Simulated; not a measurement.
# Calculated records

Simulated STM of H-GaAs-Cl chair, 3 layers, AA. The cell holds 12 atoms: 3 Cl, 3 As, 3 Ga and 3 H. Cell: a = 4.045 Å, b = 4.045 Å, c = 34.629 Å, α = 90.0°, β = 90.0°, γ = 120.0°. Vacuum lies along c. The calculation used plane-wave DFT, PBE-D4, built-in PAW; Tersoff-Hamann images (and 1 further level or step), with cutoff 600 eV, 18×18×1 k-mesh, Fermi-Dirac occupations, smearing width 0.05 eV, surface H-GaAs-Cl chair, 3 layers, AA, biases (-1, -1.5, -2.5, 1, 1.5, 2.5) V, heights (3, 4.5) Å in one of its runs. The filled states, sample bias -1 V, setpoint the mean density at 3 Å are corrugation 0.13 Å, highest over H, the filled states, sample bias -1 V, setpoint the mean density at 4.5 Å are corrugation 0.031 Å, highest over H and the filled states, sample bias -1.5 V, setpoint the mean density at 3 Å are corrugation 0.14 Å, highest over H. The filled states, sample bias -1.5 V, setpoint the mean density at 4.5 Å are corrugation 0.033 Å, highest over H, the filled states, sample bias -2.5 V, setpoint the mean density at 3 Å are corrugation 0.25 Å, highest over H and the filled states, sample bias -2.5 V, setpoint the mean density at 4.5 Å are corrugation 0.078 Å, highest over H. The empty states, sample bias +1 V, setpoint the mean density at 3 Å are corrugation 0.16 Å, highest 2.3 Å off the nearest upper atom (H) and the empty states, sample bias +1 V, setpoint the mean density at 4.5 Å are corrugation 0.15 Å, highest 2.3 Å off the nearest upper atom (H). The empty states, sample bias +1.5 V, setpoint the mean density at 3 Å are corrugation 0.29 Å, highest over H and the empty states, sample bias +1.5 V, setpoint the mean density at 4.5 Å are corrugation 0.077 Å, highest over H. The empty states, sample bias +2.5 V, setpoint the mean density at 3 Å are corrugation 0.30 Å, highest over H and the empty states, sample bias +2.5 V, setpoint the mean density at 4.5 Å are corrugation 0.087 Å, highest over H. It took 4 runs, 5.2 min in all on 4 threads of Arm Neoverse V2, shared host (the runs of this entry). The bright spots lie over H in the filled states and over a site between the upper atoms or, by bias and height, over H in the empty states, with corrugations from 0.031 to 0.30 Å. Between 3 and 5 Å the density falls as exp(−2κz) with κ from 0.87 to 1.26 Å⁻¹, so the current drops by a factor of 5.7 to 12 per ångström. The program's warnings: published levels not confirmed and xc potential rough in thin density. Spin-orbit coupling is left out.

```xyz
12
Lattice="4.0454 0.0000 0.0000 -2.0227 3.5034 0.0000 0.0000 0.0000 34.6291" Properties=species:S:1:pos:R:3
Cl    2.0227    1.1678    8.5000
As    2.0227    1.1678   10.6812
Ga    0.0000    2.3356   11.4685
H     0.0000    2.3356   13.0324
Cl    2.0227    1.1678   15.0513
As    2.0227    1.1678   17.2348
Ga    0.0000    2.3356   18.0165
H     0.0000    2.3356   19.5802
Cl    2.0227    1.1678   21.5987
As    2.0227    1.1678   23.7818
Ga    0.0000    2.3356   24.5608
H     0.0000    2.3356   26.1291
```

[Logs are printed without paths, hosts, clocks, repeated set-up lines and the standing remarks that a program may print on its own settings, such as how far it seeks lower states.]

[Hosts, paths, dates, database ids (printed as entryN), source tags and the programs' standing remarks are cut or masked in the printed files.]
